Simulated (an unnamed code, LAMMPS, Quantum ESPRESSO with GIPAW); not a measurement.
# From local structure to NMR parameters in Si15H4O28

The model is an amorphous silica with Si-H groups of 47 atoms, Si15H4O28, relaxed by DFT.

```
Si H O
1.0
     9.15350    0.07738    0.47615
     0.07738    8.75220   -0.09831
     0.47615   -0.09831    8.58166
Si H O
15 4 28
Direct
  0.51966 0.21260 0.58844
  0.04948 0.23081 0.40682
  0.59853 0.01809 0.84737
  0.19445 0.28985 0.72145
  0.72091 0.15378 0.12192
  0.92112 0.66096 0.43053
  0.74155 0.38623 0.38123
  0.08225 0.90895 0.23957
  0.38192 0.73280 0.22313
  0.24107 0.44368 0.16246
  0.02345 0.06447 0.93089
  0.40776 0.75566 0.85927
  0.88385 0.81677 0.77318
  0.59878 0.94193 0.38364
  0.11073 0.60380 0.88698
  0.04586 0.55868 0.45231
  0.35026 0.35751 0.05470
  0.50213 0.65658 0.74793
  0.68199 0.88331 0.50585
  0.87797 0.15472 0.01425
  0.96479 0.77742 0.28888
  0.70151 0.32102 0.21082
  0.32501 0.56249 0.27416
  0.37186 0.27883 0.68907
  0.72050 0.87802 0.84668
  0.48601 0.08188 0.45714
  0.60030 0.35976 0.50822
  0.87757 0.75460 0.59578
  0.98901 0.96527 0.77648
  0.12330 0.23082 0.56848
  0.63053 0.13484 0.70319
  0.13627 0.46393 0.75902
  0.23544 0.72960 0.83667
  0.14556 0.32579 0.27331
  0.59179 0.12183 0.00873
  0.03859 0.05548 0.35114
  0.44117 0.93747 0.83124
  0.44033 0.71692 0.03749
  0.14602 0.18799 0.87409
  0.12828 0.54199 0.06248
  0.71402 0.01592 0.24724
  0.51261 0.79634 0.31826
  0.77971 0.56700 0.37884
  0.94801 0.68121 0.87773
  0.08135 0.94939 0.05672
  0.24802 0.85528 0.26215
  0.88199 0.29546 0.43781
```

Atoms are numbered through the whole cell, in this order.

```
atom  surroundings  mean bond (Å)
 H16       H on Si              -
 H17       H on Si              -
 H18       H on Si              -
 H19       H on Si              -
```

Q: Estimate the NMR parameters of these atoms (PBE; GIPAW shieldings, PAW field gradients).

σ_iso holds no macroscopic shape term. C_Q is for 2H.

```
atom  σ_iso (ppm)  span (ppm)  C_Q (MHz)   η_Q
 H16        18.72         4.8      0.098  0.01
 H17        19.04         5.1      0.095  0.02
 H18        19.34         6.0      0.095  0.01
 H19        18.80         8.0      0.100  0.04
```

A cell this small, quenched at 100 K/ps, samples local units but gives no reliable shares of them. The Si-H groups were made from Si-F groups after the quench, so their surroundings are those of a fluorinated melt. Shieldings of H without the shape term lie 6.5 ppm below those of a spherical sample. Hydrogen's values are less sure: it is a fixed classical nucleus here, and the bulk susceptibility matters on its narrow scale. The response used a single k-point, (¼, ¼, ¼). In tests on three oxide cells of about 25 atoms that left errors of 1 to 3.5 ppm on Si and Al, under 1 ppm on B, Li and H and 5 to 12 ppm on O (r.m.s., against a shifted 2×2×2 mesh); other nuclei were not tested. Spans missed by up to 10 ppm on Si and Al and by tens of ppm on O, so none are given for anions.

Source: calculation with the unnamed code and Quantum ESPRESSO with GIPAW.

Measured cost of this study's runs, whether or not they are used above (PBE, Si15H4O28, 47 atoms), on shared hosts:

| program | run | k-mesh | cutoff | hardware | wall time |
| --- | --- | --- | --- | --- | --- |
| unnamed code | SCF and fields at the nuclei | 2×2×2 | 420 eV | 5 threads of Intel Xeon at 2.30GHz | 22 s |

Each time is that of one step. Some steps read the files of earlier runs, which need not all be listed here.

[Logs are printed without paths, hosts, clocks, repeated set-up lines and the standing remarks that a program may print on its own settings, such as how far it seeks lower states.]

[Hosts, paths, dates, database ids (printed as entryN), source tags and the programs' standing remarks are cut or masked in the printed files.]

[Where a shifted k mesh is named, it is that of the shielding runs; field gradients and relaxations by the unnamed code can have run on the unshifted mesh.]

[This study's Quantum ESPRESSO runs used a patched development version (8.0dev).]
